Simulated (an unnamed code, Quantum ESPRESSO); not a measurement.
# MgI2 (invented, fluorite type): band edges in two programs, part 2 of 4

Wanted: the same band-edge quantities of MgI2 (invented, fluorite type) from two programs at one cell.

Quantum ESPRESSO 7.5 and the unnamed code; DFT PBE, scalar-relativistic, plane waves, GBRV ultrasoft pseudopotentials (the session's first sound run).

So far, gap on the ground-state mesh (eV): step 2 (ground state, Quantum ESPRESSO) 0.588.

## (3) Bands over the whole zone, Quantum ESPRESSO

Transport needs the bands over the whole zone. They are solved at fixed density on 14×14×14 points, with empty bands.

File nscf.in:

```
&control
  verbosity = 'high'
   calculation = 'nscf'
   prefix = 'x'
   outdir = './tmp'
   pseudo_dir = './pseudo'
/
&system
  nbnd = 21
   ibrav = 0
   nat = 3
   ntyp = 2
   ecutwfc = 45.0
   ecutrho = 270.0
   occupations = 'fixed'
/
&electrons
  diago_full_acc = .true.
  diago_thr_init = 1.0d-9
   conv_thr = 1.0d-12
   mixing_beta = 0.7
   electron_maxstep = 100
/
ATOMIC_SPECIES
 Mg     24.3050  Mg.upf
 I     126.9045  I.upf
CELL_PARAMETERS angstrom
     0.000000000    3.763821649    3.763821649
     3.763821649    0.000000000    3.763821649
     3.763821649    3.763821649    0.000000000
ATOMIC_POSITIONS crystal
 Mg     0.000000000   0.000000000   0.000000000
 I      0.250000000   0.250000000   0.250000000
 I      0.750000000   0.750000000   0.750000000
K_POINTS automatic
 14 14 14 0 0 0
```

The run is started by

```bash
OMP_NUM_THREADS=1 mpirun -n 4 pw.x -nk 4 -in nscf.in > nscf.out
```

Output:

```text
[banner, memory and clock lines left out]
Program PWSCF v.7.5

     Atomic positions and unit cell read from directory:
     ./tmp/x.save/

     Message from routine setup:
     using ibrav=0 with symmetry is DISCOURAGED, use correct ibrav instead

     G-vector sticks info

     bravais-lattice index     =            0
     lattice parameter (alat)  =      10.0587  a.u.
     unit-cell volume          =     719.6374 (a.u.)^3
     number of atoms/cell      =            3
     number of atomic types    =            2
     number of electrons       =        24.00
     number of Kohn-Sham states=           21
     kinetic-energy cutoff     =      45.0000  Ry
     charge density cutoff     =     270.0000  Ry
     Exchange-correlation= SLA  PW   PBE  PBE
                           (   1   4   3   4   0   0   0)

     celldm(1)=  10.058724  celldm(2)=   0.000000  celldm(3)=   0.000000
     celldm(4)=   0.000000  celldm(5)=   0.000000  celldm(6)=   0.000000

     crystal axes: (cart. coord. in units of alat)
               a(1) = (   0.000000   0.707107   0.707107 )
               a(2) = (   0.707107   0.000000   0.707107 )
               a(3) = (   0.707107   0.707107   0.000000 )

     reciprocal axes: (cart. coord. in units 2 pi/alat)
               b(1) = ( -0.707107  0.707107  0.707107 )
               b(2) = (  0.707107 -0.707107  0.707107 )
               b(3) = (  0.707107  0.707107 -0.707107 )

     PseudoPot. # 1 for Mg read from file:
     ./pseudo/Mg.upf
     Pseudo is Ultrasoft, Zval = 10.0
     Using radial grid of  821 points,  7 beta functions with:
                l(1) =   0
                l(2) =   0
                l(3) =   0
                l(4) =   1
                l(5) =   1
                l(6) =   2
                l(7) =   2
     Q(r) pseudized with  8 coefficients,  rinner =    1.200   1.200   1.200
                                                       1.200   1.200

     PseudoPot. # 2 for I  read from file:
     ./pseudo/I.upf
     Pseudo is Ultrasoft + core correction, Zval =  7.0
     Using radial grid of  893 points,  6 beta functions with:
                l(1) =   0
                l(2) =   0
                l(3) =   1
                l(4) =   1
                l(5) =   2
                l(6) =   2
     Q(r) pseudized with  8 coefficients,  rinner =    1.500   1.500   1.500
                                                       1.500   1.500

     atomic species   valence    mass     pseudopotential
     Mg               10.00    24.30500     Mg( 1.00)
     I                 7.00   126.90450     I ( 1.00)

     48 Sym. Ops., with inversion, found

   Cartesian axes

     site n.     atom                  positions (alat units)
         1        Mg     tau(   1) = (   0.0000000   0.0000000   0.0000000  )
         2        I      tau(   2) = (   0.3535534   0.3535534   0.3535534  )
         3        I      tau(   3) = (   1.0606602   1.0606602   1.0606602  )

   Crystallographic axes

     site n.     atom                  positions (cryst. coord.)
         1        Mg     tau(   1) = (  0.0000000  0.0000000  0.0000000  )
         2        I      tau(   2) = (  0.2500000  0.2500000  0.2500000  )
         3        I      tau(   3) = (  0.7500000  0.7500000  0.7500000  )

     number of k points=   104
                       cart. coord. in units 2pi/alat
        k(    1) = (   0.0000000   0.0000000   0.0000000), wk =   0.0007289
        k(    2) = (   0.0505076   0.0505076  -0.0505076), wk =   0.0058309
        k(    3) = (   0.1010153   0.1010153  -0.1010153), wk =   0.0058309
        k(    4) = (   0.1515229   0.1515229  -0.1515229), wk =   0.0058309
        k(    5) = (   0.2020305   0.2020305  -0.2020305), wk =   0.0058309
        k(    6) = (   0.2525381   0.2525381  -0.2525381), wk =   0.0058309
        [...]

                       cryst. coord.
        k(    1) = (   0.0000000   0.0000000   0.0000000), wk =   0.0007289
        k(    2) = (  -0.0000000  -0.0000000   0.0714286), wk =   0.0058309
        k(    3) = (  -0.0000000  -0.0000000   0.1428571), wk =   0.0058309
        k(    4) = (  -0.0000000  -0.0000000   0.2142857), wk =   0.0058309
        k(    5) = (  -0.0000000  -0.0000000   0.2857143), wk =   0.0058309
        k(    6) = (   0.0000000   0.0000000   0.3571429), wk =   0.0058309
        [...]

     Dense  grid:    53977 G-vectors     FFT dimensions: (  54,  54,  54)

     Smooth grid:    29363 G-vectors     FFT dimensions: (  45,  45,  45)

     Check: negative core charge=   -0.000002

     The potential is recalculated from file :
     ./tmp/x.save/charge-density

     Starting wfcs are   13 randomized atomic wfcs +    8 random wfcs

     Band Structure Calculation
     Davidson diagonalization with overlap

     Computing kpt #:     1  of    26 on this pool

     Computing kpt #:     2  of    26 on this pool

     Computing kpt #:     3  of    26 on this pool

     Computing kpt #:     4  of    26 on this pool

     Computing kpt #:     5  of    26 on this pool

     Computing kpt #:     6  of    26 on this pool

     Computing kpt #:     7  of    26 on this pool

     Computing kpt #:     8  of    26 on this pool

     Computing kpt #:     9  of    26 on this pool

     Computing kpt #:    10  of    26 on this pool

     Computing kpt #:    11  of    26 on this pool

     Computing kpt #:    12  of    26 on this pool

     Computing kpt #:    13  of    26 on this pool

     Computing kpt #:    14  of    26 on this pool

     Computing kpt #:    15  of    26 on this pool

     Computing kpt #:    16  of    26 on this pool

     Computing kpt #:    17  of    26 on this pool

     Computing kpt #:    18  of    26 on this pool

     Computing kpt #:    19  of    26 on this pool

     Computing kpt #:    20  of    26 on this pool

     Computing kpt #:    21  of    26 on this pool

     Computing kpt #:    22  of    26 on this pool

     Computing kpt #:    23  of    26 on this pool

     Computing kpt #:    24  of    26 on this pool

     Computing kpt #:    25  of    26 on this pool

     Computing kpt #:    26  of    26 on this pool

     ethr =  1.00E-09,  avg # of iterations = 41.3

     End of band structure calculation

          k = 0.0000 0.0000 0.0000 (  3695 PWs)   bands (ev):

   -73.1980 -39.9506 -39.9506 -39.9506  -8.8039  -7.2694   1.1712   1.1712
     1.1712   3.0020   3.0020   3.0020   4.6833   7.2338   7.2338   7.2338
     9.3113   9.3113  10.6842  15.9848  15.9848

          k = 0.0505 0.0505-0.0505 (  3695 PWs)   bands (ev):

   -73.1980 -39.9506 -39.9506 -39.9506  -8.7857  -7.2896   1.1609   1.1797
     1.1797   2.8197   2.9540   2.9540   4.9099   7.2670   7.2888   7.2888
     9.4181   9.4181  10.8332  15.3019  15.6848

          k = 0.1010 0.1010-0.1010 (  3668 PWs)   bands (ev):

   -73.1980 -39.9506 -39.9506 -39.9506  -8.7317  -7.3489   1.1267   1.2064
     1.2064   2.4602   2.8206   2.8206   5.3804   7.4108   7.4536   7.4536
     9.7214   9.7214  11.2395  14.4071  14.9958

          k = 0.1515 0.1515-0.1515 (  3671 PWs)   bands (ev):

   -73.1980 -39.9506 -39.9506 -39.9506  -8.6443  -7.4442   1.0613   1.2540
     1.2540   2.1166   2.6278   2.6278   5.8466   7.7247   7.7247   7.7608
    10.1742  10.1742  11.7530  13.6769  14.1679

     [... levels at further points cut ...]
          k =-0.7071 0.3030-0.0000 (  3672 PWs)   bands (ev):

   -73.1980 -39.9506 -39.9506 -39.9506  -8.0631  -7.9523  -0.5207   0.0943
     1.3727   2.0336   3.7522   3.9222   5.9474   8.3730   9.3012   9.7100
    11.6593  11.8689  12.0602  12.3339  12.9711

     highest occupied, lowest unoccupied level (ev):     4.0955    4.6833

     XML data file, pseudopotentials, collected wavefunctions
```

This step gave:

```
gap on the band mesh : 0.5878 eV
```

## (4) Effective masses, Quantum ESPRESSO

Central differences along 13 directions give the curvature at each extremum. Two step lengths are used, which the caption names.

bands.in, as its differences from nscf.in of step 3:

```diff
@@ -2,3 +2,3 @@
   verbosity = 'high'
-   calculation = 'nscf'
+   calculation = 'bands'
    prefix = 'x'
@@ -34,3 +34,12 @@
  I      0.750000000   0.750000000   0.750000000
-K_POINTS automatic
- 14 14 14 0 0 0
+K_POINTS crystal
+ 159
+   0.000000000  0.000000000  0.000000000 1
+   0.000000000  0.004792247  0.004792247 1
+   0.004792247  0.000000000  0.004792247 1
+   0.004792247  0.004792247  0.000000000 1
+   0.003388630  0.003388630  0.006777260 1
+  -0.003388630  0.003388630  0.000000000 1
+   0.003388630  0.006777260  0.003388630 1
+  -0.003388630  0.000000000  0.003388630 1
+      [... 151 more points cut here ...]
```

The run is started by

```bash
OMP_NUM_THREADS=1 mpirun -n 4 pw.x -nk 4 -in bands.in > bands.out
```

Output:

```text
[banner, memory and clock lines left out]
Program PWSCF v.7.5

     Atomic positions and unit cell read from directory:
     ./tmp/x.save/

     Message from routine setup:
     using ibrav=0 with symmetry is DISCOURAGED, use correct ibrav instead

     G-vector sticks info

     bravais-lattice index     =            0
     lattice parameter (alat)  =      10.0587  a.u.
     unit-cell volume          =     719.6374 (a.u.)^3
     number of atoms/cell      =            3
     number of atomic types    =            2
     number of electrons       =        24.00
     number of Kohn-Sham states=           21
     kinetic-energy cutoff     =      45.0000  Ry
     charge density cutoff     =     270.0000  Ry
     Exchange-correlation= SLA  PW   PBE  PBE
                           (   1   4   3   4   0   0   0)

     celldm(1)=  10.058724  celldm(2)=   0.000000  celldm(3)=   0.000000
     celldm(4)=   0.000000  celldm(5)=   0.000000  celldm(6)=   0.000000

     crystal axes: (cart. coord. in units of alat)
               a(1) = (   0.000000   0.707107   0.707107 )
               a(2) = (   0.707107   0.000000   0.707107 )
               a(3) = (   0.707107   0.707107   0.000000 )

     reciprocal axes: (cart. coord. in units 2 pi/alat)
               b(1) = ( -0.707107  0.707107  0.707107 )
               b(2) = (  0.707107 -0.707107  0.707107 )
               b(3) = (  0.707107  0.707107 -0.707107 )

     PseudoPot. # 1 for Mg read from file:
     ./pseudo/Mg.upf
     Pseudo is Ultrasoft, Zval = 10.0
     Using radial grid of  821 points,  7 beta functions with:
                l(1) =   0
                l(2) =   0
                l(3) =   0
                l(4) =   1
                l(5) =   1
                l(6) =   2
                l(7) =   2
     Q(r) pseudized with  8 coefficients,  rinner =    1.200   1.200   1.200
                                                       1.200   1.200

     PseudoPot. # 2 for I  read from file:
     ./pseudo/I.upf
     Pseudo is Ultrasoft + core correction, Zval =  7.0
     Using radial grid of  893 points,  6 beta functions with:
                l(1) =   0
                l(2) =   0
                l(3) =   1
                l(4) =   1
                l(5) =   2
                l(6) =   2
     Q(r) pseudized with  8 coefficients,  rinner =    1.500   1.500   1.500
                                                       1.500   1.500

     atomic species   valence    mass     pseudopotential
     Mg               10.00    24.30500     Mg( 1.00)
     I                 7.00   126.90450     I ( 1.00)

     48 Sym. Ops., with inversion, found

   Cartesian axes

     site n.     atom                  positions (alat units)
         1        Mg     tau(   1) = (   0.0000000   0.0000000   0.0000000  )
         2        I      tau(   2) = (   0.3535534   0.3535534   0.3535534  )
         3        I      tau(   3) = (   1.0606602   1.0606602   1.0606602  )

   Crystallographic axes

     site n.     atom                  positions (cryst. coord.)
         1        Mg     tau(   1) = (  0.0000000  0.0000000  0.0000000  )
         2        I      tau(   2) = (  0.2500000  0.2500000  0.2500000  )
         3        I      tau(   3) = (  0.7500000  0.7500000  0.7500000  )

     number of k points=   159
                       cart. coord. in units 2pi/alat
        k(    1) = (   0.0000000   0.0000000   0.0000000), wk =   0.0125786
        k(    2) = (   0.0067773  -0.0000000   0.0000000), wk =   0.0125786
        k(    3) = (  -0.0000000   0.0067773   0.0000000), wk =   0.0125786
        k(    4) = (   0.0000000  -0.0000000   0.0067773), wk =   0.0125786
        k(    5) = (   0.0047922   0.0047922   0.0000000), wk =   0.0125786
        k(    6) = (   0.0047922  -0.0047922   0.0000000), wk =   0.0125786
        [...]

                       cryst. coord.
        k(    1) = (   0.0000000   0.0000000   0.0000000), wk =   0.0125786
        k(    2) = (   0.0000000   0.0047922   0.0047922), wk =   0.0125786
        k(    3) = (   0.0047922   0.0000000   0.0047922), wk =   0.0125786
        k(    4) = (   0.0047922   0.0047922   0.0000000), wk =   0.0125786
        k(    5) = (   0.0033886   0.0033886   0.0067773), wk =   0.0125786
        k(    6) = (  -0.0033886   0.0033886   0.0000000), wk =   0.0125786
        [...]

     Dense  grid:    53977 G-vectors     FFT dimensions: (  54,  54,  54)

     Smooth grid:    29363 G-vectors     FFT dimensions: (  45,  45,  45)

     Check: negative core charge=   -0.000002

     The potential is recalculated from file :
     ./tmp/x.save/charge-density

     Starting wfcs are   13 randomized atomic wfcs +    8 random wfcs

     Band Structure Calculation
     Davidson diagonalization with overlap

     Computing kpt #:     1  of    40 on this pool

     Computing kpt #:     2  of    40 on this pool

     Computing kpt #:     3  of    40 on this pool

     Computing kpt #:     4  of    40 on this pool

     Computing kpt #:     5  of    40 on this pool

     Computing kpt #:     6  of    40 on this pool
     c_bands:  2 eigenvalues not converged

     Computing kpt #:     7  of    40 on this pool
     c_bands:  2 eigenvalues not converged

     Computing kpt #:     8  of    40 on this pool
     c_bands:  2 eigenvalues not converged

     Computing kpt #:     9  of    40 on this pool
     c_bands:  2 eigenvalues not converged

     Computing kpt #:    10  of    40 on this pool

     Computing kpt #:    11  of    40 on this pool

     Computing kpt #:    12  of    40 on this pool

     Computing kpt #:    13  of    40 on this pool

     Computing kpt #:    14  of    40 on this pool

     Computing kpt #:    15  of    40 on this pool

     Computing kpt #:    16  of    40 on this pool

[...]
c_bands:  2 eigenvalues not converged

[...]
c_bands:  2 eigenvalues not converged

[...]
c_bands:  2 eigenvalues not converged

[...]
c_bands:  1 eigenvalues not converged

[...]
c_bands:  2 eigenvalues not converged

[...]
Computing kpt #:    33  of    40 on this pool

     Computing kpt #:    34  of    40 on this pool

     Computing kpt #:    35  of    40 on this pool

     Computing kpt #:    36  of    40 on this pool

     Computing kpt #:    37  of    40 on this pool

     Computing kpt #:    38  of    40 on this pool

     Computing kpt #:    39  of    40 on this pool

     Computing kpt #:    40  of    40 on this pool

     ethr =  1.00E-09,  avg # of iterations = 55.9

     End of band structure calculation

          k = 0.0000 0.0000 0.0000 (  3695 PWs)   bands (ev):

   -73.1980 -39.9506 -39.9506 -39.9506  -8.8039  -7.2694   1.1712   1.1712
     1.1712   3.0020   3.0020   3.0020   4.6833   7.2338   7.2338   7.2338
     9.3113   9.3113  10.6842  15.9848  15.9848

          k = 0.0068-0.0000 0.0000 (  3695 PWs)   bands (ev):

   -73.1980 -39.9506 -39.9506 -39.9506  -8.8038  -7.2695   1.1709   1.1709
     1.1717   2.9999   3.0022   3.0022   4.6849   7.2334   7.2344   7.2344
     9.3115   9.3124  10.6851  15.9793  15.9793

          k =-0.0000 0.0068 0.0000 (  3695 PWs)   bands (ev):

   -73.1980 -39.9506 -39.9506 -39.9506  -8.8038  -7.2695   1.1709   1.1709
     1.1717   2.9999   3.0022   3.0022   4.6849   7.2334   7.2344   7.2344
     9.3115   9.3124  10.6851  15.9793  15.9793

          k = 0.0000-0.0000 0.0068 (  3695 PWs)   bands (ev):

   -73.1980 -39.9506 -39.9506 -39.9506  -8.8038  -7.2695   1.1709   1.1709
     1.1717   2.9999   3.0022   3.0022   4.6849   7.2334   7.2344   7.2344
     9.3115   9.3124  10.6851  15.9793  15.9793

     [... levels at further points cut ...]
          k =-0.6680-0.0391-0.0391 (  3652 PWs)   bands (ev):

   -73.1980 -39.9506 -39.9506 -39.9506  -8.2406  -7.7467  -0.6683   0.3996
     0.4071   3.5528   3.5699   4.0548   5.2227   8.2335  10.1747  10.4503
    10.8706  11.0236  11.4446  12.7540  12.9394

     XML data file, pseudopotentials, collected wavefunctions
```

Numbers from this step:

```yaml
gap: 0.5878 eV
least_direct_gap_at_the_extrema: 1.084 eV
```

Principal masses from central differences at 0.008 and 0.03 1/Å; none where several bands meet, where no mass tensor could be fitted or where the gap at the point is too small for a parabola; 0.04 and 0.08 1/Å away from Γ, extrapolated to zero step, since the plane-wave count jumps with k. Band extrema:

| band | point | k1 | k2 | k3 | valleys in the zone | degeneracy | E - E_VBM (eV) | direct gap there (eV) | m1 (m_e) | m2 (m_e) | m3 (m_e) | DOS mass of one valley (m_e) | conductivity mass (m_e) | non-parabolicity (1/eV) |
| --- | --- | --- | --- | --- | --- | --- | --- | --- | --- | --- | --- | --- | --- | --- |
| conduction | Γ | 0 | 0 | 0 | 1 | 1 | 0.5878 | 1.681 | 0.158 | 0.158 | 0.158 | 0.158 | 0.158 | - |
| conduction | X | 0 | 0.5 | 0.5 | 3 | 1 | 1.084 | 1.084 | 0.424 | 0.424 | 1.71 | 0.674 | 0.565 | - |
| valence | X | 0 | 0.5 | 0.5 | 3 | 1 | 0 | 1.084 | 0.245 | 2.1 | 2.1 | 1.03 | 0.596 | - |

Cartesian directions of the cell. Directional masses, by row:

| band | point | branch from the edge | offset from the edge (eV) | m along 100 (m_e) | m along 010 (m_e) | m along 001 (m_e) | m along 110 (m_e) | m along 101 (m_e) | m along 011 (m_e) | m along 111 (m_e) |
| --- | --- | --- | --- | --- | --- | --- | --- | --- | --- | --- |
| conduction | Γ | 1 | 0 | 0.158 | 0.158 | 0.158 | 0.158 | 0.158 | 0.158 | 0.158 |
| conduction | X | 1 | 0 | 1.71 | 0.424 | 0.424 | 0.679 | 0.679 | 0.424 | 0.565 |
| valence | X | 1 | 0 | 0.245 | 2.1 | 2.1 | 0.439 | 0.439 | 2.1 | 0.596 |

The refined gap is 0.588 eV, within a few meV of the value on the ground-state mesh. Spin–orbit coupling is left out, and with these heavy atoms it can move the edges and change the masses.

(Part 2 of 4 ends here.)

[Launcher and loader lines and one remark on files are left out of these logs.]

[Logs are printed without paths, hosts, clocks, repeated set-up lines and the standing remarks that a program may print on its own settings, such as how far it seeks lower states.]

[Hosts, paths, dates, database ids (printed as entryN), source tags and the programs' standing remarks are cut or masked in the printed files.]
